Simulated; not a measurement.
# NbTe2 (1H sheet): how robust is the cRPA U?

Aim: hold the target of a cRPA run on NbTe2 (1H sheet) and move one thing at a time.

Program: an electronic-structure code. Level of theory: constrained RPA on PBE, plane waves, PAW. Results are calculated unless marked as measured.

## (1) The structure

The cell holds 3 atoms: 1 Nb and 2 Te. Cell: a = 3.693 Å, b = 3.693 Å, c = 31.232 Å, α = 90.0°, β = 90.0°, γ = 120.0°. Vacuum lies along c.

Structure file:

```cif
data_structure
_symmetry_space_group_name_H-M 'P 1'
_symmetry_Int_Tables_number 1
_cell_length_a 3.6926
_cell_length_b 3.6926
_cell_length_c 31.2316
_cell_angle_alpha 90.000
_cell_angle_beta 90.000
_cell_angle_gamma 120.000
_cell_volume 368.80
loop_
_atom_site_label
_atom_site_type_symbol
_atom_site_fract_x
_atom_site_fract_y
_atom_site_fract_z
_atom_site_occupancy
Nb1 Nb 0.00000 0.00000 0.30969 1
Te2 Te 0.33333 0.66667 0.36869 1
Te3 Te 0.33333 0.66667 0.25069 1
```

The structure was relaxed with PBE. The structure was generated from a model, not taken from a measurement. The runs that relaxed it are not among those shown. The program's search for lower electronic states was switched off, so nothing shows that the state found is the lowest. Spin-orbit coupling is left out unless a step names it. The default PAW set here is soft_2. Its files were made with PBE. The Coulomb interaction is cut off across the vacuum.

## (2) Base: Nb d + anion p, bands v7 to c4, 6×6×1 mesh, medium accuracy

Constrained RPA screens the interaction with every transition except those inside the target bands, which a later many-body model would treat itself.

Input file input.yaml:

```yaml
crystal:
  lattice:
    - [-3.19787936, 1.84629651, 0.0]
    - [0.0, -3.69259302, 0.0]
    - [0.0, 0.0, 31.23161672]
  atoms:
    - { symbol: Nb, position: [0.0, 0.0, 0.3096908754] }
    - { symbol: Te, position: [0.3333333333, 0.6666666667, 0.3686918596] }
    - { symbol: Te, position: [0.3333333333, 0.6666666667, 0.2506898912] }
  periodic: [true, true, false]
kpoints:
  mp_grid: { grid: [6, 6, 1] }
hamiltonian:
  xc: pbe
scf:
  occupations: { method: gaussian, width: 0.08 }
  n_extra_bands: 19
  max_iter: 150
  lower_state_search: "off"
output:
  crpa:
    kmesh: [6, 6, 1]
    target_bands: [v7, c4]
    projections: [{ species: Nb, l: d, shell: 4 }, { species: Te, l: p, shell: 5 }]
  local_orbitals:
    kmesh: [12, 12, 1]
    orbitals: [{ species: Nb, l: d, shell: 4 }, { species: Te, l: p, shell: 5 }]
    window: { bands: [v7, c4] }
    seedname: lo
```

Launch:

```console
dft run input.yaml --threads 4 --pin off --max-ram 14745MiB --backend cpu --events-out ev --progress --plain --runs-dir out
```

Numbers of over 12 decimals in the logs are rounded to 6 here.

The log of the run:

```text
scf.n_extra_bands = 19 over 23 filled bands (N_el = 45.0): the run solves 42 bands
Engine: dft, aarch64-unknown-linux-gnu
Pseudopotentials: kind: paw
Pseudopotential: Nb, paw, valence charge 13, recommended cutoff 420 eV (normal), Nb.paw
Pseudopotential: Te, paw, valence charge 16, recommended cutoff 420 eV (normal), Te.paw
Functional definition: PBE
  parameter kappa = 0.804
  parameter beta = 0.066725
  exchange = pbe_x(kappa = kappa, mu = beta*pi^2/3)
  correlation = pbe_c(beta = beta)
Crystal: 3 atoms, lattice volume = 368.798 Å³
Basis set: ecut = 420 eV, 7245 PW (Γ)
Bands: 42, of which v1, the nominal top of the filled ones, is band 23 counted from 1 (22 counted from 0)
Symmetry: 12 space group operations
Space group: P-6m2 (ITA 187), of the structure as read, at distance tolerance 7.2e-5 Å
k-points: 7 of 36 (time reversal used)
Non-local potential: Nb, projectors of the file, l = 0: 3, l = 1: 2, l = 2: 2, l = 3: 1
Non-local potential: Te, projectors of the file, l = 0: 2, l = 1: 2, l = 2: 2, l = 3: 2
PAW form: soft (Blöchl's): semilocal exchange-correlation on the pseudo side does not see the compensation charge
PAW one-centre angular grid: Nb, 590 points (default); XC on 64 Gauss nodes
PAW one-centre angular grid: Te, 590 points (default); XC on 64 Gauss nodes
Initial density: superposition of atomic densities (neutral atoms: chi_scale 0, normalization atom), corrected by the library's trained network
Initial wavefunctions: pseudopotential atomic-orbital guess
Functional: x = pbe(κ = 0.804, μ = 0.219515), c = pbe(β = 0.066725)
SCF iter   1: F=—  HF=-18513.484549 eV  |F-HF|=—  |Δ(HF+E_count)|=         —  Δρ=2.69e-3  dr2=1.05e-1  ethr=1.77e-3  ⟨swp⟩=12.1  Hψ=2118  notcnv=0  defer=45
preconditioner: auto → LDOS  [insulator: Δε(μ)=0.141 eV  Ē_g=11.029 eV  σ=0.080 eV  W_gap=0.61  n_scr=18 (ndim 8)  ℏωp=8.0 eV  f_vac=0.752  D(μ)=4.01/eV (n_scr^D=12)  ε∞_Penn≈1.5  β→1.0]
SCF iter   2: F=—  HF=-18513.483355 eV  |F-HF|=—  |Δ(HF+E_count)|=   1.19e-3  Δρ=2.06e-3  dr2=1.21e-2  ethr=2.34e-4  ⟨swp⟩=2.9  Hψ=489  notcnv=0  defer=96
SCF iter   3: F=—  HF=-18513.482057 eV  |F-HF|=—  |Δ(HF+E_count)|=   1.30e-3  Δρ=6.05e-4  dr2=3.37e-3  ethr=2.69e-5  ⟨swp⟩=2.7  Hψ=337  notcnv=0  defer=96
SCF iter   4: F=—  HF=-18513.481723 eV  |F-HF|=—  |Δ(HF+E_count)|=   3.34e-4  Δρ=1.93e-4  dr2=5.16e-4  ethr=7.48e-6  ⟨swp⟩=2.4  Hψ=251  notcnv=0  defer=96
SCF iter   5: F=—  HF=-18513.481707 eV  |F-HF|=—  |Δ(HF+E_count)|=   1.56e-5  Δρ=4.99e-5  dr2=2.76e-5  ethr=1.15e-6  ⟨swp⟩=2.1  Hψ=284  notcnv=0  defer=96
SCF iter   6: F=—  HF=-18513.481710 eV  |F-HF|=—  |Δ(HF+E_count)|=   2.76e-6  Δρ=1.56e-5  dr2=8.85e-7  ethr=6.14e-8  ⟨swp⟩=3.9  Hψ=473  notcnv=0  defer=96
[...]
Free energy (F): -18513.481711 eV
Harris-Foulkes:  -18513.481711 eV  (|F-HF|=1.24e-7)
Internal energy: -18513.467317 eV  (E = F + TS)
E sigma→0 (E₀):  -18513.474514 eV
Entropy (-TS):   -0.014394 eV (-4.798 meV/atom)
Fermi energy:    -4.961551 eV
--- Per-component energies (eV) ---
  E_band       = -1316.358978
  E_kinetic    = 753.711709
  E_local      = -95123.287709  (includes V_loc(G=0)·N_el)
  E_nonlocal   = -500.173837
  E_hartree    = 47420.836652
  E_xc         = -423.310526
  E_vxc        = -420.162288  (∫ρ·V_xc dr)
  E_paw        = -12398.659136  (= ΣΔE_a)
  E_vpaw       = -868.140658  (= ΣTr[D̂ρ^β])
  E_aug_tail   = -0.000344  (compensation charges beyond the density's cutoff)
  E_ewald      = 41757.415873
  E_smearing   = -0.014394  (= −TS)
  E_closure    = -0.000000  (closes the sum)
  Σ components = -18513.481711   (vs F -18513.481711, Δ=0.00e0)
--- Band table (eV; the first three rows and the last of 7) ---
  k-point 0: bands = [... 19 lower, -6.3066, -5.4705, -5.4705, -4.7700, -2.0739, -2.0739, -1.8224, -1.8224, ... 15 higher]
  k-point 1: bands = [... 19 lower, -6.0571, -5.9335, -5.6576, -4.9207, -2.8074, -2.5920, -2.3211, -1.6878, ... 15 higher]
  k-point 2: bands = [... 19 lower, -6.6188, -6.1690, -5.5582, -5.4213, -2.9635, -2.9141, -2.0461, -1.2458, ... 15 higher]
  k-point 6: bands = [... 19 lower, -7.6772, -7.4969, -6.3895, -4.5201, -3.3974, -2.4993, -2.0447, -0.7852, ... 15 higher]
  the weakly bound empty levels are not read free of the cell's end (no_gap_told)
--- cRPA (band scheme, projected local orbitals): target bands 17..27 (1-based), 11 Wannier function(s), 6×6×1 mesh, 54 bands' worth read of 59 solved, ecut_chi 136.0 eV, v(q+G=0) probe_charge, pair densities all_electron ---
  bands read: the sum over 54 bands ends inside a degenerate multiplet in 1 slot, whose members it reads at an even weight; the widest, k=0: bands 54 to 55 (counted from 1) at 1/2 each
  χ-basis size per q: N_G = 1274..1367
  window electrons = 13.0000, filled by tetrahedron_uncorrected; constrained ε̄⁻¹(q = 0, 0) head = 0.793466; min gauge Gram eig = 0.6665
  Kanamori averages over each shell's own Wannier functions (sites counted from 0, functions from 1):
  Each shell's averages of U are screened by what lies outside the whole window alone: parameters of one model of all the shells.
    Site 0, 4D, 5 of 5 d orbitals (Wannier functions 1, 2, 3, 4, 5; wannier90's mr 1, 2, 3, 4, 5):
      screened: U = 5.8416 eV, U' = 5.1849 eV, J = 0.3393 eV
      screened, to within: U = 1.6e-2 eV, U' = 1.5e-2 eV, J = 5.5e-4 eV
      bare: V = 12.0120 eV, V' = 11.1412 eV, J = 0.4497 eV
    Site 1, 5P, 3 of 3 p orbitals (Wannier functions 6, 7, 8; wannier90's mr 1, 2, 3):
      screened: U = 5.1742 eV, U' = 4.4961 eV, J = 0.3563 eV
      screened, to within: U = 1.7e-2 eV, U' = 1.7e-2 eV, J = 5.8e-4 eV
      bare: V = 9.5711 eV, V' = 8.4991 eV, J = 0.5634 eV
    Site 2, 5P, 3 of 3 p orbitals (Wannier functions 9, 10, 11; wannier90's mr 1, 2, 3):
      screened: U = 5.1742 eV, U' = 4.4961 eV, J = 0.3563 eV
      screened, to within: U = 1.7e-2 eV, U' = 1.7e-2 eV, J = 5.8e-4 eV
      bare: V = 9.5711 eV, V' = 8.4991 eV, J = 0.5634 eV
  Hermiticity witness max|P − P†| over intra, direct and exchange elements: 9.77e-15 eV (screened), 1.78e-15 eV (bare)
  Reality witness max|Im| over intra, direct and exchange elements: 5.60e-13 eV (screened), 2.33e-13 eV (bare)
[key lines of the parts left out:]
SCF converged after 7 iterations
```

Wall time 22 min (4 threads of Arm Neoverse V1, shared host); peak memory 2.5 GiB; 88 min of CPU time.

This step gave:

```
U                                                 : 5.842 eV
U prime (inter-orbital)                           : 5.185 eV
J                                                 : 0.3393 eV
bare V                                            : 12.01 eV
bare J                                            : 0.4497 eV
stated bound on U                                 : 0.01500 eV
U over bare V                                     : 0.4863
electrons in the window                           : 13.00
head of the constrained inverse dielectric matrix : 0.7935
least eigenvalue of the projection's overlap      : 0.6665
target functions                                  : 11
bands in the sums                                 : 54
r.m.s. miss of the model bands                    : 0.001078 eV
width of the target bands                         : 8.986 eV
weight of the projected orbitals in the window    : 0.9364
```

On the Nb d shell, screening brings the on-site interaction from 12.0 eV down to U = 5.84 eV.

## (3) Changed: 3×3×1 mesh

input.yaml, the sections that differ from step 2:

```yaml
output:
  crpa:
    kmesh: [3, 3, 1]
    target_bands: [v7, c4]
    projections: [{ species: Nb, l: d, shell: 4 }, { species: Te, l: p, shell: 5 }]
# crystal, kpoints, hamiltonian, scf: as in step 2
```

The log of the run:

```text
[...]
Crystal: 3 atoms, lattice volume = 368.798 Å³
Basis set: ecut = 420 eV, 7245 PW (Γ)
Bands: 42, of which v1, the nominal top of the filled ones, is band 23 counted from 1 (22 counted from 0)
[... 1 set-up line as in the run before ...]
[...]
k-points: 7 of 36 (time reversal used)
[...]
SCF iter   1: F=—  HF=-18513.484549 eV  |F-HF|=—  |Δ(HF+E_count)|=         —  Δρ=2.69e-3  dr2=1.05e-1  ethr=1.77e-3  ⟨swp⟩=12.1  Hψ=2118  notcnv=0  defer=45
[...]
SCF iter   7: F=-18513.481711 eV  HF=-18513.481711 eV  |F-HF|=1.24e-7  |Δ(HF+E_count)|=   4.70e-7  Δρ=2.99e-6  dr2=4.23e-8  ethr=2.22e-10  ⟨swp⟩=22.9  Hψ=2577  notcnv=0
SCF 1 converged in 7 iterations: F = -18513.481711 eV  dr2 = 4.23e-8
[...]
NSCF: frozen V_eff on 3 k-points
[...]
cRPA screening: q 1/9
cRPA screening: q 2/9
cRPA screening: q 4/9
cRPA screening: q 8/9 (q-point 5)
SCF converged after 7 iterations
[...]
k-point 2: bands = [... 19 lower, -6.6188, -6.1690, -5.5582, -5.4213, -2.9635, -2.9141, -2.0461, -1.2458, ... 15 higher]
  k-point 6: bands = [... 19 lower, -7.6772, -7.4969, -6.3895, -4.5201, -3.3974, -2.4993, -2.0447, -0.7852, ... 15 higher]
  the weakly bound empty levels are not read free of the cell's end (no_gap_told)
[...]
χ-basis size per q: N_G = 1278..1367
[...]
screened: U = 5.6848 eV, U' = 5.0262 eV, J = 0.3378 eV
      screened, to within: U = 1.8e-2 eV, U' = 1.8e-2 eV, J = 6.5e-4 eV
      bare: V = 12.0855 eV, V' = 11.2107 eV, J = 0.4483 eV
    Site 1, 5P, 3 of 3 p orbitals (Wannier functions 6, 7, 8; wannier90's mr 1, 2, 3):
      screened: U = 5.2361 eV, U' = 4.5405 eV, J = 0.3658 eV
      screened, to within: U = 1.9e-2 eV, U' = 1.9e-2 eV, J = 8.1e-4 eV
      bare: V = 9.8132 eV, V' = 8.7183 eV, J = 0.5752 eV
    Site 2, 5P, 3 of 3 p orbitals (Wannier functions 9, 10, 11; wannier90's mr 1, 2, 3):
      screened: U = 5.2361 eV, U' = 4.5405 eV, J = 0.3658 eV
      screened, to within: U = 1.9e-2 eV, U' = 1.9e-2 eV, J = 8.1e-4 eV
      bare: V = 9.8132 eV, V' = 8.7183 eV, J = 0.5752 eV
[...]
[key lines of the parts left out:]
Free energy (F): -18513.481711 eV
Fermi energy:    -4.961551 eV
```

The job ended after 3 min (4 threads; peak memory 2.4 GiB; 11 min of CPU time).

Numbers from this step:

- U: 5.685 eV
- U prime (inter-orbital): 5.026 eV
- J: 0.3378 eV
- bare V: 12.09 eV
- bare J: 0.4483 eV
- stated bound on U: 0.01784 eV
- U over bare V: 0.4704
- electrons in the window: 13.00
- head of the constrained inverse dielectric matrix: 0.7376
- least eigenvalue of the projection's overlap: 0.6970
- target functions: 11
- bands in the sums: 54
- width of the target bands: 8.986 eV
- weight of the projected orbitals in the window: 0.9364

On the Nb d shell, screening brings the on-site interaction from 12.1 eV down to U = 5.68 eV.

## (4) Changed: orbitals of another atom

input.yaml: that of step 3 with these lines changed.

```diff
@@ -21,4 +21,4 @@
   crpa:
-    kmesh: [3, 3, 1]
+    kmesh: [6, 6, 1]
     target_bands: [v7, c4]
-    projections: [{ species: Nb, l: d, shell: 4 }, { species: Te, l: p, shell: 5 }]
+    projections: [{ species: Te, l: p }]
```

The log of the run:

```text
Error: invalid value for `output.crpa.projections`: 6 orbital(s) selected but the target window spans 11 band(s); name one orbital per band of it
```

Elapsed: 0.05 s, on 4 threads; peak memory 0.079 GiB.

The input was rejected at the start.

The program's message: “Error: invalid value for `output.crpa.projections`: 6 orbital(s) selected but the target window spans 11 band(s); name one orbital per band of it”

The fault put into this input: trial orbitals that do not match the target bands.

## (5) Changed: PBEsol

This step: constrained RPA on PBEsol, plane waves, PAW.

input.yaml: that of step 4 with these lines changed.

```diff
@@ -13,3 +13,3 @@
 hamiltonian:
-  xc: pbe
+  xc: pbesol
 scf:
@@ -23,2 +23,2 @@
     target_bands: [v7, c4]
-    projections: [{ species: Te, l: p }]
+    projections: [{ species: Nb, l: d, shell: 4 }, { species: Te, l: p, shell: 5 }]
```

The log of the run:

```text
[...]
Crystal: 3 atoms, lattice volume = 368.798 Å³
Basis set: ecut = 420 eV, 7245 PW (Γ)
Bands: 42, of which v1, the nominal top of the filled ones, is band 23 counted from 1 (22 counted from 0)
[... 1 set-up line as in the run before ...]
[...]
k-points: 7 of 36 (time reversal used)
[...]
screened: U = 5.1577 eV, U' = 4.4819 eV, J = 0.3560 eV
      screened, to within: U = 1.7e-2 eV, U' = 1.7e-2 eV, J = 6.0e-4 eV
      bare: V = 9.5634 eV, V' = 8.4949 eV, J = 0.5631 eV
    Site 2, 5P, 3 of 3 p orbitals (Wannier functions 9, 10, 11; wannier90's mr 1, 2, 3):
      screened: U = 5.1577 eV, U' = 4.4819 eV, J = 0.3560 eV
      screened, to within: U = 1.7e-2 eV, U' = 1.7e-2 eV, J = 6.0e-4 eV
      bare: V = 9.5634 eV, V' = 8.4949 eV, J = 0.5631 eV
[...]
[key lines of the parts left out:]
SCF converged after 7 iterations
Free energy (F): -18299.657349 eV
Fermi energy:    -5.041030 eV
```

It took 22 min on 4 threads; peak memory 2.6 GiB; 87 min of CPU time.

This step gave:

```
U                                                 : 5.820 eV
U prime (inter-orbital)                           : 5.165 eV
J                                                 : 0.3386 eV
bare V                                            : 11.99 eV
bare J                                            : 0.4490 eV
stated bound on U                                 : 0.01496 eV
U over bare V                                     : 0.4855
electrons in the window                           : 13
head of the constrained inverse dielectric matrix : 0.7922
least eigenvalue of the projection's overlap      : 0.6636
target functions                                  : 11
bands in the sums                                 : 54
width of the target bands                         : 9.016 eV
weight of the projected orbitals in the window    : 0.9361
```

On the Nb d shell, screening brings the on-site interaction from 12.0 eV down to U = 5.82 eV.

## (6) Changed: strain +1.5%

This step: constrained RPA on PBE, plane waves, PAW.

The cell differs from the one that the last finished run ended in (a 3.693 → 3.748 Å, b 3.693 → 3.748 Å).

input.yaml: that of step 5 with these lines changed.

```diff
@@ -2,4 +2,4 @@
   lattice:
-    - [-3.19787936, 1.84629651, 0.0]
-    - [0.0, -3.69259302, 0.0]
+    - [-3.2458475504, 1.8739909576, 0.0]
+    - [0.0, -3.7479819153, 0.0]
     - [0.0, 0.0, 31.23161672]
@@ -13,3 +13,3 @@
 hamiltonian:
-  xc: pbesol
+  xc: pbe
 scf:
@@ -24 +24,6 @@
     projections: [{ species: Nb, l: d, shell: 4 }, { species: Te, l: p, shell: 5 }]
+  local_orbitals:
+    kmesh: [12, 12, 1]
+    orbitals: [{ species: Nb, l: d, shell: 4 }, { species: Te, l: p, shell: 5 }]
+    window: { bands: [v7, c4] }
+    seedname: lo
```

The log of the run:

```text
[...]
Crystal: 3 atoms, lattice volume = 379.944 Å³
Basis set: ecut = 420 eV, 7461 PW (Γ)
Bands: 42, of which v1, the nominal top of the filled ones, is band 23 counted from 1 (22 counted from 0)
[... 1 set-up line as in the run before ...]
[...]
k-points: 7 of 36 (time reversal used)
[...]
screened: U = 5.1905 eV, U' = 4.5131 eV, J = 0.3553 eV
      screened, to within: U = 1.7e-2 eV, U' = 1.7e-2 eV, J = 5.7e-4 eV
      bare: V = 9.5556 eV, V' = 8.4856 eV, J = 0.5613 eV
    Site 2, 5P, 3 of 3 p orbitals (Wannier functions 9, 10, 11; wannier90's mr 1, 2, 3):
      screened: U = 5.1905 eV, U' = 4.5131 eV, J = 0.3553 eV
      screened, to within: U = 1.7e-2 eV, U' = 1.7e-2 eV, J = 5.7e-4 eV
      bare: V = 9.5556 eV, V' = 8.4856 eV, J = 0.5613 eV
[...]
[key lines of the parts left out:]
SCF converged after 7 iterations
Free energy (F): -18513.464255 eV
Fermi energy:    -4.982912 eV
```

It took 23 min on 4 threads; peak memory 2.6 GiB.

Numbers from this step:

```yaml
u: 5.925 eV
u_prime_inter_orbital: 5.260 eV
j: 0.3431 eV
bare_v: 12.09 eV
bare_j: 0.4534 eV
stated_bound_on_u: 0.01534 eV
u_over_bare_v: 0.4899
electrons_in_the_window: 13.00
head_of_the_constrained_inverse_dielectric_matrix: 0.7970
least_eigenvalue_of_the_projection_s_overlap: 0.6693
target_functions: 11
bands_in_the_sums: 54
r_m_s_miss_of_the_model_bands: 8.45e-4 eV
width_of_the_target_bands: 8.625 eV
weight_of_the_projected_orbitals_in_the_window: 0.9384
```

On the Nb d shell, screening brings the on-site interaction from 12.1 eV down to U = 5.92 eV.

## (7) Side by side

Times are wall times on 4 threads of Arm Neoverse V1, shared host, good to a factor of about two.

```
          run  bare V (eV)  U (eV)  J (eV)  bound on U (eV)  width (eV)    time
target window        12.01   5.842   0.339           0.0150        8.99  22 min
   3×3×1 mesh        12.09   5.685   0.338           0.0178        8.99   3 min
       PBEsol        11.99   5.820   0.339           0.0150        9.02  22 min
 strain +1.5%        12.09   5.925   0.343           0.0153        8.62  23 min
```

## (8) Outcome

```yaml
target_window: U 5.84 eV, J 0.34 eV
3x3x1_mesh: U 5.68 eV, J 0.34 eV
pbesol: U 5.82 eV, J 0.34 eV
strain_plus_1p5: U 5.92 eV, J 0.34 eV
```

3×3×1 mesh moves U by −0.16 eV at 0.13 times the time. PBEsol moves U by −0.02 eV (within the solver's bounds, for the mean over orbitals). Strain +1.5% moves U by +0.08 eV. The printed bound covers the solver alone, not the mesh, and no denser mesh than the base was run. The parent state is non-magnetic and the interaction static (zero frequency); U depends on the window and the orbitals, so it belongs to this model alone. A window that holds the anion p bands defines a model with explicit ligands; its U belongs to that model and is not the U of DFT+U.

[Paths, hosts, dates, memory and timing lines, banners, echoed tables and standing remarks are left out of the program output.]

[Logs are printed without paths, hosts, clocks, repeated set-up lines and the standing remarks that a program may print on its own settings, such as how far it seeks lower states.]

[Runs of the session that timed out or met a known fault of the program may be left out.]

[Hosts, paths, dates, database ids (printed as entryN), source tags and the programs' standing remarks are cut or masked in the printed files.]
